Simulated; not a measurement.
**The perfect Ir wire of staggered 5-rings**

Wanted: the relaxed geometry and the bands of the Ir wire of staggered 5-rings.

Calculated with an electronic-structure code; DFT PBE, plane waves, PAW; relaxation of a wire's period, in the first sound run; inputs show where later runs differ.

## 1. Set-up

The cell holds 10 atoms: 10 Ir. Cell: a = 11.363 Å, b = 11.139 Å, c = 4.488 Å, α = 90.0°, β = 90.0°, γ = 90.0°. Vacuum lies along a and b. The structure's axis is c.

## 2. Relaxation of atoms and period

Band widths follow the bond lengths, so the wire is relaxed first. The atoms and the third cell vector are free; the box across stays fixed as vacuum. Moments are seeded so that a magnetic state can form if it lies lower. A Fermi-Dirac smearing is set since the result may be a metal. The pressure printed is a third of the stress's trace over the whole box, vacuum included; only the stress along the axis is relaxed.

input.yaml reads:

```yaml
crystal:
  lattice:
    - [11.363, 0.0, 0.0]
    - [0.0, 11.139, 0.0]
    - [0.0, 0.0, 4.4878653188]
  atoms:
    - { symbol: Ir, position: [0.337558784, 0.620386629, 0.0], spin: 0.8 }
    - { symbol: Ir, position: [0.337558784, 0.379631339, 0.0], spin: 0.8 }
    - { symbol: Ir, position: [0.562016925, 0.694784106, 0.0], spin: 0.8 }
    - { symbol: Ir, position: [0.562016925, 0.305233863, 0.0], spin: 0.8 }
    - { symbol: Ir, position: [0.700739685, 0.500008984, 0.0], spin: 0.8 }
    - { symbol: Ir, position: [0.299216756, 0.500008984, 0.5], spin: 0.8 }
    - { symbol: Ir, position: [0.437939516, 0.694784106, 0.5], spin: 0.8 }
    - { symbol: Ir, position: [0.437939516, 0.305233863, 0.5], spin: 0.8 }
    - { symbol: Ir, position: [0.662397657, 0.620386629, 0.5], spin: 0.8 }
    - { symbol: Ir, position: [0.662397657, 0.379631339, 0.5], spin: 0.8 }
magnetization:
  spin_polarized: true
kpoints:
  mp_grid: { grid: [1, 1, 18] }
scf:
  occupations: { method: fermi_dirac, width: 0.05 }
hamiltonian:
  xc: pbe
relax:
  cell: { fix: [a, b, alpha, beta, gamma] }
  max_steps: 60
```

On the command line:

```sh
> dft run input.yaml --threads 8 --pin off --max-ram 16384MiB --backend cpu --events-out ev --progress --plain --runs-dir out
```

Numbers of over 12 decimals in the logs are rounded to 6 here.

The log of the run:

```text
Engine: dft, aarch64-unknown-linux-gnu
Pseudopotentials: kind: paw
Pseudopotential: Ir, paw, valence charge 17, recommended cutoff 420 eV (normal), Ir.paw
Functional definition: PBE
  parameter kappa = 0.804
  parameter beta = 0.066725
  exchange = pbe_x(kappa = kappa, mu = beta*pi^2/3)
  correlation = pbe_c(beta = beta)
Crystal: 10 atoms, lattice volume = 568.040 Å³
Basis set: ecut = 420 eV, 11123 PW (Γ), exchange–correlation on 160×150×60 points (8 copies of the dense FFT grid, shifted against one another)
Bands: 107, of which v1, the nominal top of the filled ones, is band 85 counted from 1 (84 counted from 0)
Symmetry: 8 space group operations
Space group: Pmma (ITA 51), of the structure as read, at distance tolerance 8.3e-5 Å
Magnetic group: BNS 51.289 (UNI 387), of the structure as read, at distance tolerance 8.3e-5 Å
k-points: 10 of 18
Non-local potential: Ir, projectors of the file, l = 0: 3, l = 1: 2, l = 2: 2, l = 3: 1
PAW form: soft (Blöchl's): semilocal exchange-correlation on the pseudo side does not see the compensation charge
PAW one-centre angular grid: Ir, 590 points (default); XC on 64 Gauss nodes
Initial density: superposition of atomic densities (neutral atoms: chi_scale 0, normalization atom)
Starting moments: Σ|m| = 8 μB on 10 of 10 sites
Initial wavefunctions: pseudopotential atomic-orbital guess
Functional: x = pbe(κ = 0.804, μ = 0.219515), c = pbe(β = 0.066725)
SCF iter   1: F=—  HF=-119333.080571 eV  |F-HF|=—  |Δ(HF+E_count)|=         —  Δρ=1.50e-2 (↑1.50e-2 ↓1.31e-2)  dr2=6.08e0  dr2_m=2.74e-1  M=6.723 μB ∫|m|=6.736 μB  β_m=0.30  ethr=3.10e-3  ⟨swp⟩=7.3  Hψ=8244  notcnv=0  defer=27
Mixer restart at iter 1: flushing history
preconditioner: auto → LDOS  [metal: Δε(μ)=0.013 eV  Ē_g=5.429 eV  σ=0.050 eV  W_gap=0.06  n_scr=104 (ndim 8)  ℏωp=14.8 eV  f_vac=0.565  D(μ)=22.43/eV (n_scr^D=166)]
spin=Collinear: LDOS preconditioning applied to the charge; magnetization (m = ρ↑ − ρ↓) channel mixes plain (no charge-response kernel on spin).
SCF iter   2: F=—  HF=-119332.946114 eV  |F-HF|=—  |Δ(HF+E_count)|=   1.34e-1  Δρ=1.02e-2 (↑1.02e-2 ↓7.81e-3)  dr2=1.08e0  dr2_m=1.46e-1  M=6.538 μB ∫|m|=6.557 μB  β_m=0.42  ethr=3.10e-3  ⟨swp⟩=2.6  Hψ=3519  notcnv=0  defer=130
SCF iter   3: F=—  HF=-119333.636830 eV  |F-HF|=—  |Δ(HF+E_count)|=   6.91e-1  Δρ=4.62e-3 (↑4.62e-3 ↓3.44e-3)  dr2=1.04e-1  dr2_m=3.70e-2  M=6.172 μB ∫|m|=6.217 μB  β_m=0.63  ethr=6.32e-4  ⟨swp⟩=2.1  Hψ=3204  notcnv=0  defer=130
SCF iter   4: F=—  HF=-119334.210723 eV  |F-HF|=—  |Δ(HF+E_count)|=         —  Δρ=8.57e-3 (↑8.57e-3 ↓8.19e-3)  dr2=3.82e-2  dr2_m=3.41e-1  M=3.277 μB ∫|m|=3.387 μB  β_m=1.00  ethr=6.15e-5  ⟨swp⟩=2.5  Hψ=3965  notcnv=0  defer=130  κ⁻¹=9.3e-3(r=2)
SCF iter   5: F=—  HF=-119334.119997 eV  |F-HF|=—  |Δ(HF+E_count)|=   9.07e-2  Δρ=2.36e-3 (↑1.91e-3 ↓2.36e-3)  dr2=9.44e-3  dr2_m=2.10e-2  M=2.567 μB ∫|m|=2.641 μB  β_m=0.63  ethr=2.94e-5  ⟨swp⟩=2.0  Hψ=3835  notcnv=0  defer=130
SCF iter   6: F=—  HF=-119334.127638 eV  |F-HF|=—  |Δ(HF+E_count)|=   7.64e-3  Δρ=1.94e-3 (↑1.82e-3 ↓1.94e-3)  dr2=1.46e-3  dr2_m=1.73e-2  M=2.201 μB ∫|m|=2.265 μB  β_m=0.81  ethr=5.55e-6  ⟨swp⟩=2.2  Hψ=3626  notcnv=0  defer=127
SCF iter   7: F=—  HF=-119334.136087 eV  |F-HF|=—  |Δ(HF+E_count)|=   8.45e-3  Δρ=1.56e-3 (↑1.39e-3 ↓1.56e-3)  dr2=7.55e-4  dr2_m=1.08e-2  M=1.745 μB ∫|m|=1.796 μB  β_m=0.11  ethr=8.59e-7  ⟨swp⟩=3.3  Hψ=4432  notcnv=0  defer=128
SCF iter   8: F=—  HF=-119334.138925 eV  |F-HF|=—  |Δ(HF+E_count)|=   2.84e-3  Δρ=1.36e-3 (↑1.25e-3 ↓1.36e-3)  dr2=5.46e-4  dr2_m=8.45e-3  M=1.539 μB ∫|m|=1.584 μB  β_m=0.39  ethr=4.44e-7  ⟨swp⟩=2.0  Hψ=3289  notcnv=0  defer=128
SCF iter   9: F=—  HF=-119334.146459 eV  |F-HF|=—  |Δ(HF+E_count)|=   7.53e-3  Δρ=6.92e-4 (↑6.92e-4 ↓6.89e-4)  dr2=4.14e-4  dr2_m=2.37e-3  M=0.828 μB ∫|m|=0.855 μB  β_m=0.71  ethr=3.21e-7  ⟨swp⟩=3.0  Hψ=4760  notcnv=0  defer=132
SCF iter  10: F=—  HF=-119334.149669 eV  |F-HF|=—  |Δ(HF+E_count)|=   3.21e-3  Δρ=2.23e-4 (↑2.23e-4 ↓2.06e-4)  dr2=2.65e-4  dr2_m=4.67e-5  M=0.056 μB ∫|m|=0.063 μB  β_m=0.84  ethr=2.43e-7  ⟨swp⟩=3.1  Hψ=4851  notcnv=0  defer=134
SCF iter  11: F=—  HF=-119334.149791 eV  |F-HF|=—  |Δ(HF+E_count)|=   1.22e-4  Δρ=1.17e-4 (↑7.60e-5 ↓1.17e-4)  dr2=5.29e-5  dr2_m=3.78e-5  M=0.094 μB ∫|m|=0.098 μB  β_m=0.78  ethr=1.56e-7  ⟨swp⟩=2.5  Hψ=3445  notcnv=0  defer=134
SCF iter  12: F=—  HF=-119334.149836 eV  |F-HF|=—  |Δ(HF+E_count)|=   4.54e-5  Δρ=3.71e-5 (↑3.62e-5 ↓3.71e-5)  dr2=1.17e-6  dr2_m=6.48e-6  M=0.037 μB ∫|m|=0.039 μB  β_m=0.84  ethr=3.11e-8  ⟨swp⟩=2.8  Hψ=4257  notcnv=0  defer=134
SCF iter  13: F=—  HF=-119334.149843 eV  |F-HF|=—  |Δ(HF+E_count)|=   7.20e-6  Δρ=1.66e-5 (↑1.61e-5 ↓1.66e-5)  dr2=1.61e-6  dr2_m=1.79e-7  M=0.000 μB ∫|m|=0.002 μB  β_m=0.92  ethr=6.90e-10  ⟨swp⟩=3.3  Hψ=4863  notcnv=0  defer=134
SCF iter  14: F=—  HF=-119334.149844 eV  |F-HF|=—  |Δ(HF+E_count)|=   1.09e-6  Δρ=3.42e-6 (↑3.42e-6 ↓2.93e-6)  dr2=8.29e-8  dr2_m=3.78e-8  M=-0.002 μB ∫|m|=0.003 μB  β_m=0.87  ethr=6.90e-10  ⟨swp⟩=2.4  Hψ=3599  notcnv=0  defer=134
SCF iter  15: F=—  HF=-119334.149844 eV  |F-HF|=—  |Δ(HF+E_count)|=   2.48e-8  Δρ=1.66e-6 (↑1.66e-6 ↓1.48e-6)  dr2=7.17e-9  dr2_m=8.36e-9  M=-0.001 μB ∫|m|=0.001 μB  β_m=0.94  ethr=4.87e-11  ⟨swp⟩=3.0  Hψ=4102  notcnv=0  defer=134
SCF iter  16: F=—  HF=-119334.149844 eV  |F-HF|=—  |Δ(HF+E_count)|=   1.20e-8  Δρ=9.66e-7 (↑9.05e-7 ↓9.66e-7)  dr2=3.08e-9  dr2_m=4.18e-9  M=0.000 μB ∫|m|=0.001 μB  β_m=0.97  ethr=4.22e-12  ⟨swp⟩=3.0  Hψ=4421  notcnv=0  defer=134
SCF iter  17: F=—  HF=-119334.149844 eV  |F-HF|=—  |Δ(HF+E_count)|=   4.61e-9  Δρ=5.78e-7 (↑5.31e-7 ↓5.78e-7)  dr2=1.37e-9  dr2_m=1.29e-9  M=0.000 μB ∫|m|=0.000 μB  β_m=0.98  ethr=1.81e-12  ⟨swp⟩=2.9  Hψ=4779  notcnv=0  defer=134
SCF iter  18: F=-119334.149844 eV  HF=-119334.149844 eV  |F-HF|=4.66e-10  |Δ(HF+E_count)|=   2.12e-9  Δρ=2.09e-7 (↑2.07e-7 ↓2.09e-7)  dr2=6.67e-10  dr2_m=7.02e-11  M=-0.000 μB ∫|m|=0.000 μB  ethr=1.00e-12  ⟨swp⟩=1.0  Hψ=6452  notcnv=0
WARN: the starting moments were not kept: the SCF closed with an absolute magnetisation of 1.9e-4 μB, where they sum to 8 μB in size (10 sites). That is at most 0.1 of that sum. Measured as dr2_m measures the in/out step, that magnetisation stands 1.8e-9 eV from none, at or under the dr2_threshold of 1.0e-7 eV: it is no larger than a step whose dr2_m would equal this threshold. The system may hold no moment; this SCF [...]
SCF 1 converged in 18 iterations: F = -119334.149844 eV  dr2 = 6.67e-10
[...]
relax step   3: F+E_penalty+E_count = -119335.72708412 eV  Δ(F+E_penalty+E_count) = -4.191e-1 eV  max|allowed force component| = 4.123e-1 eV/Å  Δτ_max = 0.0732 Å  P = -0.965 GPa  Ω = 565.000 Å³  energy of the carried Pulay correction = +3.880e-4 eV  fix = [a, b, alpha, beta, gamma]  reactions: a -1.250, b -1.240 GPa  (11 SCF iters, dr2 threshold 1.00e-6 eV, accepted)
[...]
relax step   4: F+E_penalty+E_count = -119335.77748203 eV  Δ(F+E_penalty+E_count) = -5.040e-2 eV  max|allowed force component| = 6.778e-3 eV/Å  Δτ_max = 0.0292 Å  P = -0.093 GPa  Ω = 568.083 Å³  energy of the carried Pulay correction = -5.467e-6 eV  fix = [a, b, alpha, beta, gamma]  reactions: a +0.012, b +0.008 GPa  (11 SCF iters, dr2 threshold 1.00e-6 eV, accepted)
[...]
relax step   5: F+E_penalty+E_count = -119335.77874064 eV  Δ(F+E_penalty+E_count) = -1.259e-3 eV  max|allowed force component| = 2.810e-3 eV/Å  Δτ_max = 0.0026 Å  P = +0.019 GPa  Ω = 566.863 Å³  energy of the carried Pulay correction = +1.500e-4 eV  fix = [a, b, alpha, beta, gamma]  reactions: a +0.017, b +0.027 GPa  (9 SCF iters, dr2 threshold 2.25e-7 eV, accepted)
Initial wavefunctions: pseudopotential atomic-orbital guess (no wavefunctions were taken with the density)
iter 1 solved again at ethr=2.94e-6 eV; its pass at ethr=3.10e-3 eV (dr2=5.00e-3 eV) is discarded
SCF iter   1: F=—  HF=-119335.779373 eV  |F-HF|=—  |Δ(HF+E_count)|=         —  Δρ=3.56e-6 (↑3.52e-6 ↓3.56e-6)  dr2=9.16e-8  dr2_m=1.44e-10  M=0.000 μB ∫|m|=0.000 μB  β_m=0.65  ethr=2.94e-6  ⟨swp⟩=3.7  Hψ=14186  notcnv=0
eigensolver tolerance schedule: the retry pair's looser diagonalisation over-reported the residual by 54629.19 of it (diagonalisation noise at an unbounded share of the residual, at the tolerance the schedule requests for it); recorded, not acted on — ethr = c·dr2/N_el stays at c = 1.0e-1
preconditioner: auto → LDOS  [metal: Δε(μ)=0.074 eV  Ē_g=5.879 eV  σ=0.050 eV  W_gap=0.34  n_scr=34 (ndim 8)  ℏωp=14.8 eV  f_vac=0.599  D(μ)=18.68/eV (n_scr^D=134)]
spin=Collinear: LDOS preconditioning applied to the charge; magnetization (m = ρ↑ − ρ↓) channel mixes plain (no charge-response kernel on spin).
SCF iter   2: F=—  HF=-119335.778504 eV  |F-HF|=—  |Δ(HF+E_count)|=   8.68e-4  Δρ=2.43e-6 (↑2.35e-6 ↓2.43e-6)  dr2=8.55e-8  dr2_m=8.60e-11  M=0.000 μB ∫|m|=0.000 μB  β_m=0.35  ethr=5.39e-11  ⟨swp⟩=5.0  Hψ=7094  notcnv=0
SCF iter   3: F=—  HF=-119335.778504 eV  |F-HF|=—  |Δ(HF+E_count)|=   2.53e-8  Δρ=1.76e-6 (↑1.69e-6 ↓1.76e-6)  dr2=3.08e-8  dr2_m=8.93e-11  M=0.000 μB ∫|m|=0.000 μB  β_m=0.68  ethr=5.03e-11  ⟨swp⟩=2.4  Hψ=2752  notcnv=0
SCF iter   4: F=—  HF=-119335.778504 eV  |F-HF|=—  |Δ(HF+E_count)|=  7.28e-11  Δρ=9.49e-7 (↑9.49e-7 ↓9.25e-7)  dr2=1.51e-8  dr2_m=5.04e-11  M=0.000 μB ∫|m|=0.000 μB  β_m=0.57  ethr=1.81e-11  ⟨swp⟩=2.0  Hψ=3870  notcnv=0
SCF iter   5: F=—  HF=-119335.778504 eV  |F-HF|=—  |Δ(HF+E_count)|=   3.00e-9  Δρ=5.10e-7 (↑5.10e-7 ↓4.93e-7)  dr2=3.73e-9  dr2_m=3.25e-11  M=0.000 μB ∫|m|=0.000 μB  β_m=0.68  ethr=8.86e-12  ⟨swp⟩=2.0  Hψ=2972  notcnv=0
SCF iter   6: F=—  HF=-119335.778504 eV  |F-HF|=—  |Δ(HF+E_count)|=  8.88e-10  Δρ=1.30e-7 (↑1.10e-7 ↓1.30e-7)  dr2=7.17e-11  dr2_m=4.01e-11  M=0.000 μB ∫|m|=0.000 μB  β_m=0.84  ethr=2.19e-12  ⟨swp⟩=3.0  Hψ=4597  notcnv=0
SCF iter   7: F=-119335.778504 eV  HF=-119335.778504 eV  |F-HF|=2.91e-11  |Δ(HF+E_count)|=  1.02e-10  Δρ=6.49e-8 (↑6.49e-8 ↓5.31e-8)  dr2=3.59e-11  dr2_m=7.24e-12  M=0.000 μB ∫|m|=0.000 μB  ethr=1.00e-12  ⟨swp⟩=3.1  Hψ=6874  notcnv=0
the starting moments were not kept: the SCF closed with an absolute magnetisation of 9.6e-5 μB, where they sum to 8 μB in size (10 sites). That is at most 0.1 of that sum.
SCF 6 converged in 7 iterations: F = -119335.778504 eV  dr2 = 3.59e-11
relax step   6: F+E_penalty+E_count = -119335.77850423 eV  Δ(F+E_penalty+E_count) = +2.364e-4 eV  max|allowed force component| = 2.819e-3 eV/Å  Δτ_max = 0.0000 Å  P = +0.022 GPa  Ω = 566.863 Å³  fix = [a, b, alpha, beta, gamma]  reactions: a +0.018, b +0.027 GPa  stress off target by 2.11e-2 GPa on what of the cell is left free  SCF on the basis re-selected at this cell (its energy is not comparable with the rows above)  (7 SCF iters)
basis re-selected at this cell: Δ(F+E_penalty+E_count) = +2.364e-4 eV, ΔP = +0.003 GPa vs the last step (what re-selecting the basis moved, of the pressure what is left beyond the Pulay correction that the steps carried, after the strain that the cell walked since its last selection, with what the two solves' SCF thresholds leave and, on support functions, any second-order correction that the steps lacked; it is no m [...]
SCF converged after 7 iterations
Magnetization: 0.0001 μB (85.0000 up, 85.0000 down)
Absolute magnetization: 0.0001 μB (∫|ρ↑−ρ↓|, with the PAW one-centre terms)
Spin contamination: 0.0000 ħ² per cell (⟨S²⟩ above its minimum at these occupations)
Per-site moments (μB) at R_I (Å): [(7.94094469344562e-6, 1.034667), (7.940944693541745e-6, 1.034667), (6.2870518224857025e-6, 1.034432), (6.287051822563675e-6, 1.034432), (8.236097027855535e-6, 1.034432), (8.23609702766158e-6, 1.034432), (6.287051822477276e-6, 1.034432), (6.287051822584723e-6, 1.034432), (7.940944693500656e-6, 1.034667), (7.940944693533646e-6, 1.034667)]
Free energy (F): -119335.778504 eV
Harris-Foulkes:  -119335.778504 eV  (|F-HF|=2.91e-11)
Internal energy: -119335.619692 eV  (E = F + TS)
E sigma→0 (E₀):  -119335.699098 eV
Entropy (-TS):   -0.158812 eV (-15.881 meV/atom)
Fermi energy:    2.252456 eV
--- Per-component energies (eV) ---
  E_band       = -4681.410178
  E_kinetic    = 6203.077945
  E_local      = -76223.978850  (includes V_loc(G=0)·N_el)
  E_nonlocal   = 744.659008
  E_hartree    = 34944.617837
  E_xc         = -2656.824517
  E_vxc        = -2969.007789  (∫ρ·V_xc dr)
  E_paw        = -92238.325862  (= ΣΔE_a)
  E_vpaw       = -2325.397188  (= ΣTr[D̂ρ^β])
  E_aug_tail   = 0.000664  (compensation charges beyond the density's cutoff)
  E_ewald      = 9891.154084
  E_smearing   = -0.158812  (= −TS)
  E_closure    = 0.000000  (closes the sum)
  Σ components = -119335.778504   (vs F -119335.778504, Δ=0.00e0)
--- Forces (eV/Å), atoms counted from 1 ---
  atom   1  Ir    -0.00139771     0.00215338     0.00000000
  atom   2  Ir    -0.00139771    -0.00215338     0.00000000
  atom   3  Ir     0.00034987     0.00226063     0.00000000
  atom   4  Ir     0.00034987    -0.00226063     0.00000000
  atom   5  Ir     0.00281928     0.00000000     0.00000000
  atom   6  Ir    -0.00281928     0.00000000     0.00000000
  atom   7  Ir    -0.00034987     0.00226063     0.00000000
  atom   8  Ir    -0.00034987    -0.00226063     0.00000000
  atom   9  Ir     0.00139771     0.00215338     0.00000000
  atom  10  Ir     0.00139771    -0.00215338     0.00000000
  max |Σ_I F_I| component: 4.34e-19 eV/Å
--- Stress (GPa, compression-positive) ---
        0.017963       0.000000       0.000000
        0.000000       0.027424       0.000000
        0.000000       0.000000       0.021128
  P = ⅓ Tr σ = 0.0222 GPa (0.222 kbar)
--- Relaxed structure (5 steps of the walk, 5 accepted, 1 SCFs on fresh bases) ---
  F+E_penalty+E_count = -119335.77850423 eV   max|allowed force component| = 2.819e-3 eV/Å   (the final SCF, on the basis selected at the relaxed cell)
  cell:  # Å, volume = 566.8629 Å³
    - [11.363, 0.0, 0.0]
    - [0.0, 11.139, 0.0]
    - [0.0, 0.0, 4.478564]
  atoms:
    - { symbol: Ir, position: [0.348023, 0.612592, 0.0] }
    - { symbol: Ir, position: [0.348023, 0.387408, 0.0] }
    - { symbol: Ir, position: [0.557991, 0.682080, 0.0] }
    - { symbol: Ir, position: [0.557991, 0.317920, 0.0] }
    - { symbol: Ir, position: [0.687783, 0.5, 0.0] }
    - { symbol: Ir, position: [0.312174, 0.5, 0.5] }
    - { symbol: Ir, position: [0.441965, 0.682080, 0.5] }
    - { symbol: Ir, position: [0.441965, 0.317920, 0.5] }
    - { symbol: Ir, position: [0.651934, 0.612592, 0.5] }
    - { symbol: Ir, position: [0.651934, 0.387408, 0.5] }
```

Wall time 1.7 min (8 threads of Arm Neoverse V2, shared host); peak memory 2.7 GiB.

Relaxation path:

```csv
step,energy less that of the first step (eV),largest force component (eV/Å),pressure (GPa),volume (Å³)
1,0.0000,1.9070,-5.89,568.04
2,-1.1581,1.2932,4.51,556.39
3,-1.5772,0.4123,-0.97,565.00
4,-1.6276,0.0068,-0.09,568.08
5,-1.6289,0.0028,0.02,566.86
6*,-1.6287,0.0028,0.02,566.86
```

Relaxation steps marked * repeat the geometry before them on a plane-wave basis chosen anew for their cell, so energy and pressure can jump there.

Forces are held to the 8 operations that the run works with; a distortion that breaks them can't arise in this run.

```csv
cell as run,before,after,change
c (Å),4.488,4.479,-0.2 %
```

The atoms that moved most (Å, along periodic axes as changes of fractional coordinates times the final cell, across vacuum about the mean position):

```csv
atom,dx,dy,dz,length
Ir7,0.046,-0.141,0.000,0.149
Ir3,-0.046,-0.141,0.000,0.149
Ir4,-0.046,0.141,0.000,0.149
Ir8,0.046,0.141,0.000,0.149
Ir6,0.147,0.000,0.000,0.147
Ir5,-0.147,0.000,0.000,0.147
Ir2,0.119,0.087,0.000,0.147
Ir10,-0.119,0.087,0.000,0.147
```

This step gave:

| Quantity | Value |
| --- | --- |
| energy at zero smearing | -119335.6991 eV |
| cell length along the wire | 4.479 Å |

The cell's length comes to 4.479 Å with no moment.

(Part 1 of 3 ends here.)

[Logs are printed without paths, hosts, clocks, repeated set-up lines and the standing remarks that a program may print on its own settings, such as how far it seeks lower states.]

[Hosts, paths, dates, database ids (printed as entryN), source tags and the programs' standing remarks are cut or masked in the printed files.]
